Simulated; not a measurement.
# Simulated STM of Al(110)-(1x2)-Sn surface alloy, part 2 of 3

Wanted: filled- and empty-state images of Al(110)-(1x2)-Sn surface alloy.

Plane-wave DFT, PBE, built-in PAW (the session's first sound run).

So far, work function, upper face (eV): step 2 (relaxation) 3.97.

### 3. Band densities for the images

This step: plane-wave DFT, PBE, built-in PAW; Tersoff-Hamann images.

In the Tersoff-Hamann model the current follows the density of the states between the Fermi level and the bias, at the tip's place. That density is a faint tail, so the mesh is dense, empty bands are added and converged tightly, and narrow windows give the spectrum.

Input file input.yaml:

```yaml
crystal:
  lattice:
    - [8.1, 0.0, 0.0]
    - [0.0, 2.8637824638, 0.0]
    - [0.0, 0.0, 23.3155649276]
  atoms:
    - { symbol: Al, position: [0.0, 0.0, 0.3645633304] }
    - { symbol: Al, position: [0.5, 0.0, 0.3645633304] }
    - { symbol: Al, position: [0.25, 0.5, 0.4259768641] }
    - { symbol: Al, position: [0.75, 0.5, 0.4259768641] }
    - { symbol: Al, position: [0.0, 0.0, 0.4863067978] }
    - { symbol: Al, position: [0.5, 0.0, 0.4877269811] }
    - { symbol: Al, position: [0.2534484078, 0.5, 0.5493155626] }
    - { symbol: Al, position: [0.7465515922, 0.5, 0.5493155626] }
    - { symbol: Al, position: [0.0, 0.0, 0.6052444383] }
    - { symbol: Sn, position: [0.5, 0.0, 0.6254925924] }
kpoints:
  mp_grid: { grid: [8, 20, 1] }
hamiltonian:
  xc: pbe
scf:
  occupations: { method: fermi_dirac, width: 0.05 }
  convergence: { dr2_threshold: 1.0e-09 }
  n_extra_bands: 22
efield:
  axis: 3
  dipole_correction: true
  ramp_position: 0.97
  ramp_width: 0.06
output:
  band_densities:
    - { e_range: [-0.3, 0] }
    - { e_range: [-1.0, 0] }
    - { e_range: [-2.0, 0] }
    - { e_range: [0, 0.3] }
    - { e_range: [0, 1.0] }
    - { e_range: [0, 2.0] }
    - { e_range: [-2.0, -1.8] }
    - { e_range: [-1.8, -1.6] }
    - { e_range: [-1.6, -1.4] }
    - { e_range: [-1.4, -1.2] }
    - { e_range: [-1.2, -1.0] }
    - { e_range: [-1.0, -0.8] }
    - { e_range: [-0.8, -0.6] }
    - { e_range: [-0.6, -0.4] }
    - { e_range: [-0.4, -0.2] }
    - { e_range: [-0.2, 0.0] }
    - { e_range: [0.0, 0.2] }
    - { e_range: [0.2, 0.4] }
    - { e_range: [0.4, 0.6] }
    - { e_range: [0.6, 0.8] }
    - { e_range: [0.8, 1.0] }
    - { e_range: [1.0, 1.2] }
    - { e_range: [1.2, 1.4] }
    - { e_range: [1.4, 1.6] }
    - { e_range: [1.6, 1.8] }
    - { e_range: [1.8, 2.0] }
  band_residual_tolerance: 0.0001
  dos: { projected: true, e_range: [-5, 4] }
  write_potential: true
  write_density: true
  volumetric_format: npy
```

On the command line:

```console
$ dft run input.yaml --threads 2 --pin off --max-ram 3072MiB --backend cpu --events-out ev --progress --plain --runs-dir out
```

Numbers of over 12 decimals in the logs are rounded to 6 here.

Output:

```text
[...]
Crystal: 10 atoms, lattice volume = 540.843 Å³
Basis set: ecut = 420 eV, 10603 PW (Γ)
Bands: 43, of which v1, the nominal top of the filled ones, is band 21 counted from 1 (20 counted from 0)
Symmetry: 4 space group operations
[...]
k-points: 55 of 160
[...]
SCF iter   1: F=—  HF=-10859.002796 eV  |F-HF|=—  |Δ(HF+E_count)|=         —  Δρ=1.49e-3  dr2=1.41e-1  ethr=1.77e-3  p=-0.015 e·Å  D=-4.94e-3 V/Å  ΔV_dip=0.12 eV  dr2_dipole=3.68e-2  V_vac-E_F(+/−)=4.06/3.95 eV  ⟨swp⟩=8.6  Hψ=13651  notcnv=0  defer=324
[...]
SCF iter   9: F=-10858.993569 eV  HF=-10858.993569 eV  |F-HF|=2.15e-10  |Δ(HF+E_count)|=   2.45e-9  Δρ=1.33e-7  dr2=2.33e-10  ethr=2.44e-12  p=0.003 e·Å  D=1.03e-3 V/Å  ΔV_dip=-0.02 eV  dr2_dipole=1.81e-11  V_vac-E_F(+/−)=3.96/3.98 eV  ⟨swp⟩=25.8  Hψ=17861  notcnv=0
SCF 1 converged in 9 iterations: F = -10858.993569 eV  dr2 = 2.33e-10
[...]
SCF converged after 9 iterations
Free energy (F): -10858.993569 eV
[...]
Internal energy: -10858.948644 eV  (E = F + TS)
E sigma→0 (E₀):  -10858.971107 eV
Entropy (-TS):   -0.044925 eV (-4.493 meV/atom)
Fermi energy:    0.099433 eV
Dipole field:    D = 0.001035 V/Å  (p = 0.003095 e·Å, saw-weighted, corrected)
Work function:   Φ+ = 3.9570 eV   Φ− = 3.9812 eV
[...]
--- Band table (eV; the first three rows and the last of 55) ---
  k-point 0: bands = [... 17 lower, -1.0793, -0.8466, -0.8088, -0.1449, 0.4612, 0.9249, 1.6345, 1.8214, ... 18 higher]
  k-point 1: bands = [... 17 lower, -1.0374, -0.8020, -0.7650, -0.1023, 0.5031, 0.9667, 1.6775, 1.8618, ... 18 higher]
  k-point 2: bands = [... 17 lower, -0.9134, -0.6686, -0.6339, 0.0254, 0.6273, 1.0914, 1.8064, 1.9807, ... 18 higher]
  k-point 54: bands = [... 17 lower, -0.9906, -0.9489, -0.8938, -0.8559, -0.1066, 0.2253, 0.4236, 0.8007, ... 18 higher]
--- Band densities, each state counted as filled ---
  window                                       electrons  max residual (eV)  cut levels
  e_range: [-0.3, 0]                            1.637500             6.3e-6           0
  e_range: [-1, 0]                              4.387500             6.3e-6           0
  e_range: [-2, 0]                              8.637500             6.3e-6           0
  e_range: [0, 0.3]                             1.487500             4.9e-5           0
  e_range: [0, 1]                               4.925000             4.9e-5           0
  e_range: [0, 2]                              10.525000             4.9e-5           0
  e_range: [-2, -1.8]                           0.912500             5.6e-6           0
  e_range: [-1.8, -1.6]                         0.887500             5.5e-6           0
  e_range: [-1.6, -1.4]                         0.400000             4.9e-6           0
  e_range: [-1.4, -1.2]                         1.025000             4.9e-6           0
  e_range: [-1.2, -1]                           1.025000             5.7e-6           0
  e_range: [-1, -0.8]                           0.825000             5.2e-6           0
  e_range: [-0.8, -0.6]                         0.750000             5.4e-6           0
  e_range: [-0.6, -0.4]                         0.650000             5.1e-6           0
  e_range: [-0.4, -0.2]                         1.050000             5.5e-6           0
  e_range: [-0.2, 0]                            1.112500             6.3e-6           0
  e_range: [0, 0.2]                             1.037500             4.1e-5           0
  e_range: [0.2, 0.4]                           0.875000             4.9e-5           0
  e_range: [0.4, 0.6]                           0.987500             4.3e-5           0
  e_range: [0.6, 0.8]                           1.062500             3.4e-5           0
  e_range: [0.8, 1]                             0.962500             3.1e-5           0
  e_range: [1, 1.2]                             1.137500             3.3e-5           0
  e_range: [1.2, 1.4]                           1.087500             3.4e-5           0
  e_range: [1.4, 1.6]                           1.112500             3.3e-5           0
  e_range: [1.6, 1.8]                           1.037500             2.9e-5           0
  e_range: [1.8, 2]                             1.225000             3.2e-5           0
```

Wall time 80 s (2 threads of Arm Neoverse V2, shared host); peak memory 1.6 GiB.

Numbers from this step:

| Item | Value |
| --- | --- |
| energy at zero smearing | -10858.9711 eV |
| work function, upper face | 3.957 eV |
| work function, lower face | 3.981 eV |
| dipole along the normal | 0.003095 e·Å |
| decay constant at -0.3 V | 1.102 Å⁻¹ |
| decay constant at -1 V | 1.123 Å⁻¹ |
| decay constant at -2 V | 1.144 Å⁻¹ |
| decay constant at +0.3 V | 1.083 Å⁻¹ |
| decay constant at +1 V | 1.076 Å⁻¹ |
| decay constant at +2 V | 0.8388 Å⁻¹ |
| step between the vacuum levels | -0.02414 eV |

Tip height over the top atom over a1 and a2. Constant current at the density 5.019e-05 e/Å^3, sample bias +1 V.

Ten even steps from '0' (3.77 Å) to '9' (4.27 Å):
```
221110113457899999875431101112
221110112457899999875421101112
221100012457899999875421000112
211100012457899999875421000111
111100012456889998865421000111
111000012356789998765321000011
111000012356789998765321000011
111000002356789998765320000011
111000002356788988765320000011
111000002356788988765320000011
111000002356788988765320000011
111000002356789998765320000011
111000012356789998765321000011
111000012356789998765321000011
111100012456889998865421000111
211100012457899999875421000111
221100012457899999875421000112
221110112457899999875421101112
221110113457899999875431101112
221110113457899999875431101112
```
Columns: a1 from 0 to 0.967; rows upwards: a2 from 0 to 0.95.

Tip height over the top atom over a1 and a2. Constant current at the density 2.997e-03 e/Å^3, sample bias +2 V.

Ten even steps from '_' (2.00 Å) to '@' (2.90 Å):
```
++++++==--::::::--==**##%%@@@@@@@@@@%%##**==--::::::--==++++
++++++==--::....::==**##%%@@@@@@@@@@%%##**==::....::--==++++
++++++==--::....::==++##%%@@@@@@@@@@%%##++==::....::--==++++
++++====--::....::==++##%%%%@@@@@@%%%%##++==::....::--====++
++++==--::......::--++**##%%@@@@@@%%##**++--::......::--==++
======--::..____..--++**##%%%%@@%%%%##**++--..____..::--====
======--::..____..--==**##%%%%%%%%%%##**==--..____..::--====
====----::..____..::==++####%%%%%%####++==::..____..::----==
====--::::______..::==++**##%%%%%%##**++==::..______::::--==
====--::..________::==++**##%%%%%%##**++==::________..::--==
====--::::______..::==++**##%%%%%%##**++==::..______::::--==
====----::..____..::==++####%%%%%%####++==::..____..::----==
======--::..____..--==**##%%%%%%%%%%##**==--..____..::--====
======--::..____..--++**##%%%%@@%%%%##**++--..____..::--====
++++==--::......::--++**##%%@@@@@@%%##**++--::......::--==++
++++====--::....::==++##%%%%@@@@@@%%%%##++==::....::--====++
++++++==--::....::==++##%%@@@@@@@@@@%%##++==::....::--==++++
++++++==--::....::==**##%%@@@@@@@@@@%%##**==::....::--==++++
++++++==--::::::--==**##%%@@@@@@@@@@%%##**==--::::::--==++++
++++++==--::::::--==**##%%@@@@@@@@@@%%##**==--::::::--==++++
```
Columns: a1 from 0 to 0.967; rows upwards: a2 from 0 to 0.95.

Tip height over the top atom over a1 and a2. Constant current at the density 6.495e-04 e/Å^3, sample bias -1 V.

Ten even steps from '0' (1.98 Å) to '9' (2.93 Å):
```
332211123567899999876532111223
332211123567899999876532111223
322211123567899999876532111222
222111123567899999876532111122
222110113467889998876431101122
221110012457789998775421001112
221100012456788888765421000112
111100012456788888765421000111
111000002356788888765320000011
111000002356788888765320000011
111000002356788888765320000011
111100012456788888765421000111
221100012456788888765421000112
221110012457789998775421001112
222110113467889998876431101122
222111123567899999876532111122
322211123567899999876532111222
332211123567899999876532111223
332211123567899999876532111223
332211123567899999876532111223
```
Columns: a1 from 0 to 0.967; rows upwards: a2 from 0 to 0.95.

Tip height over the top atom over a1 and a2. Constant current at the density 3.850e-05 e/Å^3, sample bias -2 V.

Values in Å, 12 rows by 16 columns, each cell a mean:
```
3.71 3.71 3.73 3.81 3.95 4.09 4.20 4.27 4.29 4.25 4.16 4.03 3.88 3.76 3.71 3.71
3.71 3.70 3.72 3.80 3.94 4.08 4.20 4.27 4.28 4.24 4.15 4.02 3.87 3.76 3.71 3.70
3.70 3.70 3.72 3.80 3.93 4.08 4.19 4.26 4.27 4.23 4.14 4.01 3.86 3.75 3.70 3.70
3.69 3.69 3.71 3.79 3.92 4.07 4.18 4.25 4.26 4.22 4.13 4.00 3.85 3.74 3.69 3.69
3.68 3.68 3.70 3.78 3.91 4.06 4.17 4.24 4.25 4.21 4.12 3.99 3.85 3.73 3.69 3.68
3.68 3.68 3.70 3.77 3.91 4.05 4.17 4.23 4.25 4.21 4.12 3.99 3.84 3.73 3.68 3.68
3.68 3.68 3.70 3.78 3.91 4.06 4.17 4.24 4.25 4.21 4.12 3.99 3.84 3.73 3.68 3.68
3.69 3.68 3.70 3.78 3.92 4.06 4.18 4.24 4.26 4.22 4.13 4.00 3.85 3.74 3.69 3.69
3.69 3.69 3.71 3.79 3.93 4.07 4.19 4.25 4.27 4.23 4.14 4.01 3.86 3.75 3.70 3.69
3.70 3.70 3.72 3.80 3.94 4.08 4.20 4.26 4.28 4.24 4.15 4.02 3.87 3.75 3.71 3.70
3.71 3.71 3.73 3.81 3.94 4.09 4.20 4.27 4.28 4.24 4.15 4.02 3.88 3.76 3.71 3.71
3.71 3.71 3.73 3.81 3.95 4.09 4.21 4.27 4.29 4.25 4.16 4.03 3.88 3.76 3.71 3.71
```
Columns: a1 from 0 to 0.967; rows upwards: a2 from 0 to 0.95.

Density over a1 and a2. Constant height 4 Å over the top atom, sample bias -1 V.

Ten even steps from '0' (0.96 × 1e-5 e/Å³) to '9' (4.91 × 1e-5 e/Å³):
```
000001123456899999865432110000
000001123456889998865432110000
000000123456789998765432100000
000000123456789998765432100000
000000123456789998765432100000
000000122356788988765322100000
000000122356788888765322100000
000000122346788888764322100000
000000112346778887764321100000
000000112346778887764321100000
000000112346778887764321100000
000000122346788888764322100000
000000122356788888765322100000
000000122356788988765322100000
000000123456789998765432100000
000000123456789998765432100000
000000123456789998765432100000
000001123456889998865432110000
000001123456899999865432110000
000001123456899999865432110000
```
Columns: a1 from 0 to 0.967; rows upwards: a2 from 0 to 0.95.

Table of local density of states 4 A over the top atom by energy, zero at the Fermi level; values in e/(Å³ eV):

| energy (eV) | mean over the cell | over Sn (atom 10) | over Al (atom 9) |
| --- | --- | --- | --- |
| -1.90 | 3.8e-6 | 7.9e-6 | 3.0e-6 |
| -1.70 | 4.8e-6 | 1.2e-5 | 3.1e-6 |
| -1.50 | 1.9e-6 | 5.6e-6 | 1.4e-6 |
| -1.30 | 1.5e-5 | 3.3e-5 | 8.5e-6 |
| -1.10 | 4.8e-5 | 8.9e-5 | 2.9e-5 |
| -0.90 | 1.9e-5 | 3.8e-5 | 1.2e-5 |
| -0.70 | 1.6e-5 | 2.9e-5 | 9.8e-6 |
| -0.50 | 2.6e-5 | 5.4e-5 | 1.1e-5 |
| -0.30 | 2.7e-5 | 6.7e-5 | 3.1e-6 |
| -0.10 | 3.2e-5 | 5.7e-5 | 1.6e-5 |
| 0.10 | 7.6e-5 | 1.2e-4 | 6.3e-5 |
| 0.30 | 4.9e-5 | 9.6e-5 | 3.8e-5 |
| 0.50 | 4.8e-5 | 9.4e-5 | 4.3e-5 |
| 0.70 | 4.1e-5 | 9.5e-5 | 2.5e-5 |
| 0.90 | 3.7e-5 | 6.1e-5 | 2.7e-5 |
| 1.10 | 5.3e-5 | 7.4e-5 | 5.6e-5 |
| 1.30 | 5.7e-5 | 8.4e-5 | 5.2e-5 |
| 1.50 | 5.3e-5 | 9.2e-5 | 5.5e-5 |
| 1.70 | 4.5e-4 | 6.4e-4 | 3.8e-4 |
| 1.90 | 3.2e-4 | 4.7e-4 | 2.6e-4 |

States from -0.3 to 0 eV. Table of planar mean of the window's density by height over the top atom:

| height over the top atom (Å) | planar mean of the window's density (e/Å³) |
| --- | --- |
| 1.50 | 0.00178 |
| 1.75 | 0.00110 |
| 2.00 | 6.6e-4 |
| 2.25 | 4.0e-4 |
| 2.50 | 2.3e-4 |
| 2.75 | 1.4e-4 |
| 3.00 | 8.0e-5 |
| 3.25 | 4.7e-5 |
| 3.50 | 2.7e-5 |
| 3.75 | 1.6e-5 |
| 4.00 | 9.1e-6 |
| 4.25 | 5.2e-6 |
| 4.50 | 3.0e-6 |
| 4.75 | 1.7e-6 |
| 5.00 | 9.8e-7 |
| 5.25 | 5.6e-7 |
| 5.50 | 3.2e-7 |
| 5.75 | 1.8e-7 |
| 6.00 | 1.0e-7 |
| 6.25 | 5.9e-8 |
| 6.50 | 3.4e-8 |
| 6.75 | 2.0e-8 |
| 7.00 | 1.1e-8 |

Projected DOS per atom over height of the atomic layer and energy from the Fermi level. Layers: Al2 Al2 Al2 Al2 Al Sn from below.

Ten even steps from '_' (0.263 states/eV) to '@' (0.788 states/eV), each cell a mean:
```
++----==++==
%%==++++****
##--==--++**
++----==--**
++--::::==++
**--::--****
**------****
++--::--++++
**::::..##**
**::::::**@@
==......::**
--......--==
**..::..**##
::____..::--
--::::::==::
++::::::====
==--::--++++
..____..__..
::::..::::==
____________
__..__..____
____________
```
Columns: height of the atomic layer (Å) from 8.5 to 14.6 (not evenly spaced); rows upwards: energy from the Fermi level (eV) from -4.97 to 3.92.

Band density in the ca plane at fractional y = 0.000, with atoms of Al and Sn within 0.2 Å of it.

Ten steps, logarithmic in the rise over the least value, from '0' (0.00 × 1e-2 Å⁻³) to '9' (1.67 × 1e-2 Å⁻³), each cell a mean:
```
45799867888886568888767898643100000000000000
35789999887888788788888987642100000000000000
35689999877888888778899886542100000000000000
34678999877888887778888876532100000000000000
24567888878888888887777766532110000000000000
23567788888888888887777776543210000000000000
24567888888888888887778887653210000000000000
24578899888888888877789998764321000000000000
34679999988888899877899999865321000000000000
35789878888887788878888889875421000000000000
35789767888886668878878978875421000000000000
35789877888886678878878879875421000000000000
35689989988888888878888889875321000000000000
34678999988888899877889998764321000000000000
24567888888888888887788887654211000000000000
23567788888888888887777776543210000000000000
24567888888888888887777766543210000000000000
34578888878888888877788776532110000000000000
34678999877888887778888876532100000000000000
35789999887888888778899987542100000000000000
45789988887887678888878997642100000000000000
45799766788875567888766898643100000000000000
```
Columns run along c (16.0 Å, from fractional 0.27 to 0.96 of the cell), rows up along a (8.1 Å). Atoms in or near the plane, at fractional coordinates: Al at (0.36, 0.00), Al at (0.36, 0.50), Al at (0.49, 0.00), Al at (0.49, 0.50), Al at (0.61, 0.00), Sn at (0.63, 0.50).

Band density in the ca plane at fractional y = 0.000, with atoms of Al and Sn within 0.2 Å of it.

Ten steps, logarithmic in the rise over the least value, from '0' (0.00 × 1e-2 Å⁻³) to '9' (3.62 × 1e-2 Å⁻³), each cell a mean:
```
46799877889997689999877998753210000000000000
45789999988999889999989998643210000000000000
35689999988999998889999987543110000000000000
34578899888999888888888876532110000000000000
24567788888988888888887765432110000000000000
23566788889988888888887776543210000000000000
34567888899988888888888887654211000000000000
35678999999998999888999998765321000000000000
45789999999999999989999999875421000000000000
46899988999998789989988889986431000000000000
46899867999997678989989989986431000000000000
46899877999997679989988989986431000000000000
46799999999998899989998899976421000000000000
35689999999999999889999999865321000000000000
34577888999988889888899888754321000000000000
24567788889988888888888776543210000000000000
23567788888988888888887766543210000000000000
24567888888998888888888776532110000000000000
34678999988999988889999876542110000000000000
35789999988999999999999987643110000000000000
46799988998998789999888998653210000000000000
46899877889986679999767998753210000000000000
```
Columns run along c (16.0 Å, from fractional 0.27 to 0.96 of the cell), rows up along a (8.1 Å). Atoms in or near the plane, at fractional coordinates: Al at (0.36, 0.00), Al at (0.36, 0.50), Al at (0.49, 0.00), Al at (0.49, 0.50), Al at (0.61, 0.00), Sn at (0.63, 0.50).

Band density in the ca plane at fractional y = 0.000, with atoms of Al and Sn within 0.2 Å of it.

Ten steps, logarithmic in the rise over the least value, from '0' (0.000 Å⁻³) to '9' (0.075 Å⁻³), each cell a mean:
```
35799877899997679999877998653210000000000000
35789988999998889999988997643110000000000000
34678999999999889999999887542100000000000000
23567888888888888888888776432100000000000000
23456778888888888888887765432100000000000000
23456778888888888888887765542110000000000000
24567788899888888888888877643210000000000000
34678899999888899888999998764321000000000000
45789999999999999888998999875321000000000000
46799978999998789989988889976421000000000000
46899867899996678989888889986421000000000000
46899877999997679989988889986421000000000000
46789989999998899989988899975421000000000000
35678999999999999888999999865321000000000000
34567888999888888888888887654210000000000000
23456778888888888888887776543210000000000000
23456778888888788888887665432110000000000000
23467788888888888888887765432100000000000000
24578899988998888889998876532100000000000000
35689999999999899999999987643100000000000000
35789878899998789999878998643210000000000000
45799767899986679999766898753210000000000000
```
Columns run along c (16.0 Å, from fractional 0.27 to 0.96 of the cell), rows up along a (8.1 Å). Atoms in or near the plane, at fractional coordinates: Al at (0.36, 0.00), Al at (0.36, 0.50), Al at (0.49, 0.00), Al at (0.49, 0.50), Al at (0.61, 0.00), Sn at (0.63, 0.50).

By hand: a state at energy E under a flat barrier decays with κ = 0.512 √(barrier in eV) Å⁻¹. For the window at +0.3 V the mean barrier is 3.96 − (+0.15) = 3.81 eV, so κ = 1.00 Å⁻¹ for states at the zone centre; the fit gives 1.08 Å⁻¹. It is larger, as for states with momentum along the surface, which decay faster.

Over the biases and setpoints the corrugation runs from 0.40 to 0.96 Å.

[end of part 2 of 3]

[Logs are printed without paths, hosts, clocks, repeated set-up lines and the standing remarks that a program may print on its own settings, such as how far it seeks lower states.]

[Hosts, paths, dates, database ids (printed as entryN), source tags and the programs' standing remarks are cut or masked in the printed files.]
